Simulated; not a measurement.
# The 1T-TaS2 bilayer (AA) between two gates, part 2 of 3

How does the 1T-TaS2 bilayer (AA) take up charge from its gate?

Plane-wave DFT, PBEsol-D3(BJ), built-in PAW (the session's first sound run).

So far. Step 2 (Relaxation): The lattice constant a goes from 3.340 to 3.288 Å.

## (3) Gated layer, added electrons 0, start network

The slab is cut off from its images along the normal. A charged sheet stands for each gate, the layer takes the opposite charge, and a barrier ahead of the sheet keeps electrons from leaking to it. The uncharged case sets the zero; a dense mesh is needed because few carriers fill a small part of the zone.

The cell differs from the one that the last finished run ended in (c 50.976 → 48.698 Å).

The input, input.yaml:

```yaml
crystal:
  lattice:
    - [3.2878812659, 0.0, 0.0]
    - [-1.643940633, 2.8473887009, 0.0]
    - [0.0, 0.0, 48.6981650541]
  atoms:
    - { symbol: S, position: [0.6666666667, 0.3333333333, 0.4106930924] }
    - { symbol: Ta, position: [0.0, 0.0, 0.4425566026] }
    - { symbol: S, position: [0.3333333333, 0.6666666667, 0.4742000702] }
    - { symbol: S, position: [0.6666666667, 0.3333333333, 0.5257999298] }
    - { symbol: Ta, position: [0.0, 0.0, 0.5574433974] }
    - { symbol: S, position: [0.3333333333, 0.6666666667, 0.5893069076] }
  periodic: [true, true, false]
  symmetry: { detect: true }
kpoints:
  mp_grid: { grid: [48, 48, 1] }
  band_path:
    path: [[0, 0, 0], [0.5, 0, 0], [0.33333333, 0.33333333, 0], [0, 0, 0]]
    npoints: 16
hamiltonian:
  xc: pbesol
  dispersion: d3bj
scf:
  occupations: { method: fermi_dirac, width: 0.02585 }
  convergence: { dr2_threshold: 1.0e-10 }
output:
  forces: true
  eigenvalues: true
  dos: { projected: true, e_range: [-3, 3], de: 0.01 }
  write_potential: true
  write_density: true
  volumetric_format: npy
  elf: true
external_charges:
  - { charge: 0, barrier: 10, axis: 3, height: 32.198, sigma: 0.25 }
  - { charge: 0, barrier: 10, axis: 3, height: 16.5, sigma: 0.25 }
```

Launch:

```console
> dft run input.yaml --threads 4 --pin off --max-ram 12288MiB --backend cpu --events-out ev --progress --plain --runs-dir out
```

Numbers of over 12 decimals in the logs are rounded to 6 here.

Output:

```text
[...]
Crystal: 6 atoms, lattice volume = 455.906 Å³
Basis set: ecut = 420 eV, 9067 PW (Γ), exchange–correlation on 48×48×720 points (8 copies of the dense FFT grid, shifted against one another)
Bands: 31, of which v1, the nominal top of the filled ones, is band 25 counted from 1 (24 counted from 0)
Symmetry: 6 space group operations
k-points: 217 of 2304 (time reversal used)
[...]
SCF iter   1: F=—  HF=-23160.974026 eV  |F-HF|=—  |Δ(HF+E_count)|=         —  Δρ=3.26e-3  dr2=9.13e-2  ethr=1.77e-3  ⟨swp⟩=15.7  Hψ=59077  notcnv=0  defer=34
[...]
SCF iter   9: F=-23160.962974 eV  HF=-23160.962974 eV  |F-HF|=1.63e-9  |Δ(HF+E_count)|=   4.36e-9  Δρ=8.86e-8  dr2=3.80e-11  ethr=1.00e-12  ⟨swp⟩=24.7  Hψ=73189  notcnv=0
SCF 1 converged in 9 iterations: F = -23160.962974 eV  dr2 = 3.80e-11
[...]
NSCF: frozen V_eff on 49 k-points
[...]
SCF converged after 9 iterations
Free energy (F): -23160.962974 eV
[...]
Internal energy: -23160.956363 eV  (E = F + TS)
E sigma→0 (E₀):  -23160.959668 eV
Entropy (-TS):   -0.006611 eV (-1.102 meV/atom)
Fermi energy:    -5.135823 eV
[...]
--- Forces (eV/Å), atoms and charges each counted from 1 ---
  atom   1  S      0.00000000     0.00000000     0.00895057
  atom   2  Ta    -0.00000000    -0.00000000    -0.00500802
  atom   3  S      0.00000000    -0.00000000     0.00052466
  atom   4  S      0.00000000     0.00000000    -0.00052471
  atom   5  Ta     0.00000000     0.00000000     0.00500794
  atom   6  S      0.00000000     0.00000000    -0.00895225
  external charge   1     0.00000000     0.00000000     0.00363769
  external charge   2     0.00000000     0.00000000    -0.00363584
  max |Σ_I F_I| component, the external charges' with the atoms': 4.15e-8 eV/Å
--- Band table (eV; the first three rows and the last of 217) ---
  k-point 0: bands = [... 21 lower, -5.7581, -5.5863, -5.5863, -5.0376, -4.9271, -4.9271, -4.8953, -4.8953, ... 2 higher]
  k-point 1: bands = [... 21 lower, -5.8045, -5.6766, -5.6337, -5.0232, -4.8979, -4.8828, -4.8509, -4.8430, ... 2 higher]
  k-point 2: bands = [... 21 lower, -5.9189, -5.8888, -5.7490, -5.0201, -4.8467, -4.7665, -4.7418, -4.7208, ... 2 higher]
  k-point 216: bands = [... 21 lower, -8.6797, -8.6797, -8.3928, -3.7262, -3.7262, -3.4634, -3.4216, -3.1641, ... 2 higher]
```

Wall time 2.1 min (4 threads of Arm Neoverse V1, shared host); peak memory 2.4 GiB.

In the SCF lines HF is the Harris–Foulkes energy and dr2 the Hartree energy of the density residual, in eV; the loop may stop once dr2 is under the threshold and the program's other checks hold. Hψ counts applications of the Hamiltonian.

Numbers from this step:

* energy at zero smearing: -23160.9597 eV
* potential beyond the upper barrier and gate, less the barrier, from the Fermi level: 5.136 eV

Running mean over a fixed 2.6 Å (it still follows the layers) of the planar mean; beyond a gate it holds the 10 eV model barrier. The electron's electrostatic potential energy less the Fermi level by z:

z (Å), electron's electrostatic potential energy less the Fermi level (eV) and a bar from the least value:
```
        4       15.1 ##############################
        5       15.1 ##############################
        6       15.1 ##############################
        7       15.1 ##############################
        8       15.1 ##############################
        9       15.1 ##############################
       10       15.1 ##############################
       11       15.1 ##############################
       12       15.1 ##############################
       13       15.1 ##############################
       14       15.1 ##############################
       15       15.0 ##############################
       16       12.1 ##########################
       17        8.2 ######################
       18        4.6 ##################
       19        0.3 #############
       20       -5.1 #######
       21      -10.7 
       22      -10.8 
       23       -6.1 #####
       24       -2.1 ##########
       25       -2.5 ##########
       26       -8.4 ###
       27      -10.8 
       28      -10.0 #
       29       -3.1 #########
       30        1.9 ###############
       31        5.5 ###################
       32        9.4 #######################
       33       13.2 ############################
       34       15.1 ##############################
       35       15.1 ##############################
       36       15.1 ##############################
       37       15.1 ##############################
       38       15.1 ##############################
       39       15.1 ##############################
       40       15.1 ##############################
       41       15.1 ##############################
       42       15.1 ##############################
       43       15.1 ##############################
       44       15.1 ##############################
```

The density of states has structure finer than the step of the table below, so its rows give means over 0.1 eV, whole bins alone (the curve runs from -3 to 2 eV). Peaks (eV: height): -2.40: 10.5, -2.04: 4.61, -1.76: 4.11, 0.12: 4.53, 0.37: 3.74, 0.87: 5.29.

Density of states against energy, zero at the Fermi level; means over each step:

energy (eV), density of states (states/eV a cell) and a bar from the least value:
```
     -2.9        4.2 ###############
     -2.8        3.8 #############
     -2.7        3.9 #############
     -2.6        4.5 ################
     -2.5        4.6 ################
     -2.4        7.5 ##############################
     -2.3        3.3 ###########
     -2.2        3.4 ###########
     -2.1        3.8 #############
     -2.0        3.8 #############
     -1.9        2.7 ########
     -1.8        3.6 ############
     -1.7        2.5 #######
     -1.6        2.1 #####
     -1.5        1.5 ##
     -1.4        1.0 
     -1.3        1.0 
     -1.2        1.1 
     -1.1        1.1 
     -1.0        1.4 ##
     -0.9        1.6 ###
     -0.8        1.7 ###
     -0.7        1.8 ####
     -0.6        1.8 ####
     -0.5        1.8 ####
     -0.4        1.9 ####
     -0.3        2.0 #####
     -0.2        2.2 #####
     -0.1        2.4 #######
      0.0        3.0 #########
      0.1        3.6 ############
      0.2        2.3 ######
      0.3        3.1 #########
      0.4        3.0 #########
      0.5        1.7 ###
      0.6        1.7 ###
      0.7        1.6 ###
      0.8        2.8 ########
      0.9        3.5 ############
      1.0        3.0 #########
      1.1        2.9 #########
      1.2        2.9 #########
      1.3        3.0 #########
      1.4        3.0 #########
      1.5        2.9 #########
      1.6        3.0 #########
      1.7        2.8 ########
      1.8        2.9 #########
      1.9        2.9 #########
```

Projected DOS per atom over height of the atomic layer and energy from the Fermi level. Layers: S Ta S S Ta S from below.

Ten even steps from '_' (0.14 states/eV) to '@' (1.26 states/eV), each cell a mean:
```
__##____##__
__##____##__
__##____##__
__**....**__
..##....##..
__==____==__
__==____==__
__##____##__
..%%____%%..
__++____++__
__--____--__
__--____--__
__::____::__
__..____..__
____________
::__....__::
==__----__==
++..====..++
++..====..++
@@::%%%%::@@
**::++++::**
**::++++::**
```
Columns: height of the atomic layer (Å) from 20 to 28.7 (not evenly spaced); rows upwards: energy from the Fermi level (eV) from -2.98 to 1.97.

Electronic bands along the path, in eV, zero at the Fermi level:

| point | band 21 | band 22 | band 23 | band 24 | band 25 | band 26 | band 27 | band 28 |
| --- | --- | --- | --- | --- | --- | --- | --- | --- |
| Γ | -0.62 | -0.62 | -0.45 | -0.45 | 0.10 | 0.21 | 0.21 | 0.24 |
| halfway | -2.48 | -1.96 | -1.81 | -1.76 | -0.66 | -0.41 | 1.46 | 1.76 |
| M | -3.29 | -2.39 | -1.97 | -1.65 | -1.36 | -1.03 | 2.86 | 2.87 |
| halfway | -3.71 | -3.35 | -3.03 | -2.70 | -0.11 | 0.34 | 2.32 | 2.51 |
| K | -3.72 | -3.54 | -3.54 | -3.26 | 1.41 | 1.41 | 1.67 | 1.71 |
| halfway | -3.16 | -3.15 | -2.18 | -1.92 | 0.17 | 0.40 | 0.78 | 1.11 |
| Γ | -0.62 | -0.62 | -0.45 | -0.45 | 0.10 | 0.21 | 0.21 | 0.24 |

Electrostatic potential energy in the ca plane at fractional y = 0.000, with atoms of Ta within 0.2 Å of it. With pseudopotentials it is smooth inside the atoms' cores, unlike the true potential.

Ten even steps from '0' (-71 eV) to '9' (10 eV), each cell a mean:
```
99999999999888888888864000478888888875100267
99999999999888888888875323578888888876423577
99999999999888888888777666777888888777666777
99999999999888888887777777777788887777777777
99999999999888888887778878777788887777877877
99999999999888888887777777777788888777777777
99999999999888888888876545678888888877544678
99999999999888888888874102478888888876301367
99999999999888888888863000368888888875100257
```
Columns run along c (16.0 Å, from fractional 0.26 to 0.59 of the cell; values clipped at the 3rd and 97th percentile), rows up along a (3.3 Å). Atoms in or near the plane, at fractional coordinates: Ta at (0.44, 0.00), Ta at (0.56, 0.00).

Valence density in the ca plane at fractional y = 0.000, with atoms of Ta within 0.2 Å of it. It is the smooth field of the valence electrons, not physical close to the nuclei.

Values in e/Å³, 5 rows by 16 columns, each cell a mean:
```
0.0 0.0 0.0 0.0 0.0 0.0 0.1 0.2 2.8 2.1 0.2 0.0 0.1 0.8 3.6 0.8
0.0 0.0 0.0 0.0 0.0 0.0 0.1 0.4 0.5 0.5 0.4 0.1 0.3 0.4 0.6 0.4
0.0 0.0 0.0 0.0 0.0 0.0 0.2 0.5 0.3 0.3 0.5 0.2 0.3 0.4 0.2 0.4
0.0 0.0 0.0 0.0 0.0 0.0 0.1 0.3 1.0 0.8 0.3 0.1 0.2 0.4 1.2 0.4
0.0 0.0 0.0 0.0 0.0 0.0 0.0 0.2 3.2 2.5 0.2 0.0 0.1 1.0 4.0 1.0
```
Columns run along c (16.0 Å, from fractional 0.26 to 0.59 of the cell), rows up along a (3.3 Å). Atoms in or near the plane, at fractional coordinates: Ta at (0.44, 0.00), Ta at (0.56, 0.00).

ELF in the ca plane at fractional y = 0.000, with atoms of Ta within 0.2 Å of it. It is the smooth field of the valence electrons, not physical close to the nuclei.

Ten even steps from '0' (0.00) to '9' (0.78), each cell a mean:
```
00000000000000000012227747722100001224856832
00000000000000000134534787335420013543688534
00000000000000012578873232378851147875233358
00000000000000025899996323699972169998423589
00000000000000025899997434799973169998533689
00000000000000014689985222589962158996322479
00000000000000001356653565357631025663465336
00000000000000000012326878523210002323888732
00000000000000000001128516721100001115823841
```
Columns run along c (16.0 Å, from fractional 0.26 to 0.59 of the cell), rows up along a (3.3 Å). Atoms in or near the plane, at fractional coordinates: Ta at (0.44, 0.00), Ta at (0.56, 0.00).

There is no gap.

## (4) Gated layer, added electrons 1×10¹³ per cm²

input.yaml, as its differences from that of step 3:

```diff
@@ -14,2 +14,3 @@
   symmetry: { detect: true }
+total_charge: -0.009362
 kpoints:
@@ -28,3 +29,2 @@
   eigenvalues: true
-  dos: { projected: true, e_range: [-3, 3], de: 0.01 }
   write_potential: true
@@ -32,5 +32,6 @@
   volumetric_format: npy
-  elf: true
 external_charges:
   - { charge: 0, barrier: 10, axis: 3, height: 32.198, sigma: 0.25 }
+  - { charge: 0.004681, axis: 3, height: 33.698, sigma: 0.5 }
   - { charge: 0, barrier: 10, axis: 3, height: 16.5, sigma: 0.25 }
+  - { charge: 0.004681, axis: 3, height: 15.0, sigma: 0.5 }
```

Output:

```text
[...]
Crystal: 6 atoms, lattice volume = 455.906 Å³
Basis set: ecut = 420 eV, 9067 PW (Γ), exchange–correlation on 48×48×720 points (8 copies of the dense FFT grid, shifted against one another)
Bands: 32, of which v1, the nominal top of the filled ones, is band 25 counted from 1 (24 counted from 0)
Symmetry: 6 space group operations
k-points: 217 of 2304 (time reversal used)
[...]
SCF iter   1: F=—  HF=-23161.977146 eV  |F-HF|=—  |Δ(HF+E_count)|=         —  Δρ=2.31e-2  dr2=2.96e0  ethr=3.10e-3  ⟨swp⟩=17.5  Hψ=62888  notcnv=0
[...]
SCF iter  11: F=-23161.009469 eV  HF=-23161.009469 eV  |F-HF|=9.97e-10  |Δ(HF+E_count)|=   5.10e-9  Δρ=8.40e-8  dr2=3.64e-11  ethr=1.00e-12  ⟨swp⟩=28.1  Hψ=85948  notcnv=0
SCF 1 converged in 11 iterations: F = -23161.009469 eV  dr2 = 3.64e-11
[...]
SCF converged after 11 iterations
Free energy (F): -23161.009469 eV
[...]
Internal energy: -23161.002781 eV  (E = F + TS)
E sigma→0 (E₀):  -23161.006125 eV
Entropy (-TS):   -0.006688 eV (-1.115 meV/atom)
Fermi energy:    -4.771621 eV
[...]
--- Forces (eV/Å), atoms and charges each counted from 1 ---
  atom   1  S     -0.00000000     0.00000000     0.00236693
  atom   2  Ta     0.00000000    -0.00000000     0.00222874
  atom   3  S      0.00000000    -0.00000000     0.00018163
  atom   4  S     -0.00000000     0.00000000    -0.00018171
  atom   5  Ta    -0.00000000     0.00000000    -0.00222889
  atom   6  S     -0.00000000    -0.00000000    -0.00236862
  external charge   1     0.00000000     0.00000000     0.00385123
  external charge   2     0.00000000     0.00000000    -0.00021167
  external charge   3     0.00000000     0.00000000    -0.00384931
  external charge   4     0.00000000     0.00000000     0.00021167
  max |Σ_I F_I| component, the external charges' with the atoms': 1.01e-9 eV/Å
--- Band table (eV; the first three rows and the last of 217) ---
  k-point 0: bands = [... 21 lower, -5.3969, -5.2251, -5.2251, -4.6805, -4.5634, -4.5634, -4.5315, -4.5315, ... 3 higher]
  k-point 1: bands = [... 21 lower, -5.4431, -5.3153, -5.2724, -4.6659, -4.5343, -4.5191, -4.4876, -4.4794, ... 3 higher]
  k-point 2: bands = [... 21 lower, -5.5573, -5.5274, -5.3875, -4.6619, -4.4832, -4.4031, -4.3795, -4.3575, ... 3 higher]
  k-point 216: bands = [... 21 lower, -8.3228, -8.3228, -8.0320, -3.3648, -3.3648, -3.0995, -3.0577, -2.8034, ... 3 higher]
```

The job ended after 2.3 min (4 threads; peak memory 2.4 GiB; 9.3 min of CPU time).

This step gave:

| Property | Result |
| --- | --- |
| energy at zero smearing | -23161.0061 eV |
| potential beyond the upper barrier and gate, less the barrier, from the Fermi level | 4.772 eV |

The electronic bands at the labelled points (eV, zero at the Fermi level):

| point | band 21 | band 22 | band 23 | band 24 | band 25 | band 26 | band 27 | band 28 |
| --- | --- | --- | --- | --- | --- | --- | --- | --- |
| Γ | -0.63 | -0.63 | -0.45 | -0.45 | 0.09 | 0.21 | 0.21 | 0.24 |
| halfway | -2.49 | -1.97 | -1.82 | -1.76 | -0.66 | -0.42 | 1.45 | 1.76 |
| M | -3.30 | -2.39 | -1.97 | -1.65 | -1.36 | -1.03 | 2.86 | 2.87 |
| halfway | -3.71 | -3.35 | -3.04 | -2.70 | -0.11 | 0.34 | 2.32 | 2.51 |
| K | -3.72 | -3.55 | -3.55 | -3.26 | 1.41 | 1.41 | 1.67 | 1.71 |
| halfway | -3.17 | -3.15 | -2.19 | -1.92 | 0.17 | 0.39 | 0.78 | 1.11 |
| Γ | -0.63 | -0.63 | -0.45 | -0.45 | 0.09 | 0.21 | 0.21 | 0.24 |

Against the uncharged case this takes +0.36 V.

## (5) Gated layer, added electrons -1×10¹³ per cm²

input.yaml, as its differences from that of step 4:

```diff
@@ -14,3 +14,3 @@
   symmetry: { detect: true }
-total_charge: -0.009362
+total_charge: 0.009362
 kpoints:
@@ -34,4 +34,4 @@
   - { charge: 0, barrier: 10, axis: 3, height: 32.198, sigma: 0.25 }
-  - { charge: 0.004681, axis: 3, height: 33.698, sigma: 0.5 }
+  - { charge: -0.004681, axis: 3, height: 33.698, sigma: 0.5 }
   - { charge: 0, barrier: 10, axis: 3, height: 16.5, sigma: 0.25 }
-  - { charge: 0.004681, axis: 3, height: 15.0, sigma: 0.5 }
+  - { charge: -0.004681, axis: 3, height: 15.0, sigma: 0.5 }
```

Output:

```text
[...]
Crystal: 6 atoms, lattice volume = 455.906 Å³
Basis set: ecut = 420 eV, 9067 PW (Γ), exchange–correlation on 48×48×720 points (8 copies of the dense FFT grid, shifted against one another)
Bands: 31, of which v1, the nominal top of the filled ones, is band 25 counted from 1 (24 counted from 0)
Symmetry: 6 space group operations
k-points: 217 of 2304 (time reversal used)
[...]
--- Band table (eV; the first three rows and the last of 217) ---
  k-point 0: bands = [... 21 lower, -6.1202, -5.9483, -5.9483, -5.3955, -5.2916, -5.2916, -5.2599, -5.2599, ... 2 higher]
  k-point 1: bands = [... 21 lower, -6.1666, -6.0387, -5.9958, -5.3814, -5.2624, -5.2472, -5.2150, -5.2073, ... 2 higher]
  k-point 2: bands = [... 21 lower, -6.2812, -6.2510, -6.1114, -5.3792, -5.2110, -5.1308, -5.1047, -5.0849, ... 2 higher]
  k-point 216: bands = [... 21 lower, -9.0370, -9.0370, -8.7543, -4.0884, -4.0884, -3.8280, -3.7863, -3.5255, ... 2 higher]
[key lines of the parts left out:]
SCF converged after 12 iterations
Free energy (F): -23160.913304 eV
Fermi energy:    -5.500851 eV
```

It took 2.4 min on 4 threads; peak memory 2.3 GiB.

Against the uncharged case this takes -0.37 V.

## (6) Gated layer, added electrons 3×10¹³ per cm²

input.yaml, as its differences from that of step 5:

```diff
@@ -14,3 +14,3 @@
   symmetry: { detect: true }
-total_charge: 0.009362
+total_charge: -0.028086
 kpoints:
@@ -34,4 +34,4 @@
   - { charge: 0, barrier: 10, axis: 3, height: 32.198, sigma: 0.25 }
-  - { charge: -0.004681, axis: 3, height: 33.698, sigma: 0.5 }
+  - { charge: 0.014043, axis: 3, height: 33.698, sigma: 0.5 }
   - { charge: 0, barrier: 10, axis: 3, height: 16.5, sigma: 0.25 }
-  - { charge: -0.004681, axis: 3, height: 15.0, sigma: 0.5 }
+  - { charge: 0.014043, axis: 3, height: 15.0, sigma: 0.5 }
```

Output:

```text
[...]
Crystal: 6 atoms, lattice volume = 455.906 Å³
Basis set: ecut = 420 eV, 9067 PW (Γ), exchange–correlation on 48×48×720 points (8 copies of the dense FFT grid, shifted against one another)
Bands: 32, of which v1, the nominal top of the filled ones, is band 25 counted from 1 (24 counted from 0)
Symmetry: 6 space group operations
k-points: 217 of 2304 (time reversal used)
[...]
--- Band table (eV; the first three rows and the last of 217) ---
  k-point 0: bands = [... 21 lower, -4.6768, -4.5053, -4.5053, -3.9689, -3.8383, -3.8383, -3.8064, -3.8064, ... 3 higher]
  k-point 1: bands = [... 21 lower, -4.7228, -4.5953, -4.5522, -3.9537, -3.8094, -3.7942, -3.7632, -3.7546, ... 3 higher]
  k-point 2: bands = [... 21 lower, -4.8366, -4.8069, -4.6668, -3.9481, -3.7585, -3.6785, -3.6575, -3.6332, ... 3 higher]
  k-point 216: bands = [... 21 lower, -7.6106, -7.6106, -7.3129, -2.6445, -2.6445, -2.3742, -2.3323, -2.0845, ... 3 higher]
[key lines of the parts left out:]
SCF converged after 11 iterations
Free energy (F): -23161.092968 eV
Fermi energy:    -4.045862 eV
```

The job ended after 2.4 min (4 threads; peak memory 2.4 GiB).

The electronic bands at the labelled points (eV, zero at the Fermi level):

| point | band 21 | band 22 | band 23 | band 24 | band 25 | band 26 | band 27 | band 28 |
| --- | --- | --- | --- | --- | --- | --- | --- | --- |
| Γ | -0.63 | -0.63 | -0.46 | -0.46 | 0.08 | 0.21 | 0.21 | 0.24 |
| halfway | -2.50 | -1.97 | -1.83 | -1.76 | -0.67 | -0.42 | 1.44 | 1.76 |
| M | -3.31 | -2.41 | -1.98 | -1.66 | -1.37 | -1.03 | 2.86 | 2.87 |
| halfway | -3.72 | -3.36 | -3.05 | -2.71 | -0.12 | 0.33 | 2.31 | 2.50 |
| K | -3.73 | -3.56 | -3.56 | -3.27 | 1.40 | 1.40 | 1.67 | 1.71 |
| halfway | -3.18 | -3.15 | -2.20 | -1.93 | 0.16 | 0.38 | 0.77 | 1.10 |
| Γ | -0.63 | -0.63 | -0.46 | -0.46 | 0.08 | 0.21 | 0.21 | 0.24 |

Against the uncharged case this takes +1.09 V.

(Part 2 of 3 ends here.)

[Logs are printed without paths, hosts, clocks, repeated set-up lines and the standing remarks that a program may print on its own settings, such as how far it seeks lower states.]

[Hosts, paths, dates, database ids (printed as entryN), source tags and the programs' standing remarks are cut or masked in the printed files.]

[Maps of the electrostatic potential energy from the program leave out the sawtooth potential of an applied field or a dipole correction, so their vacuum need not be flat; planar profiles and work functions include it.]
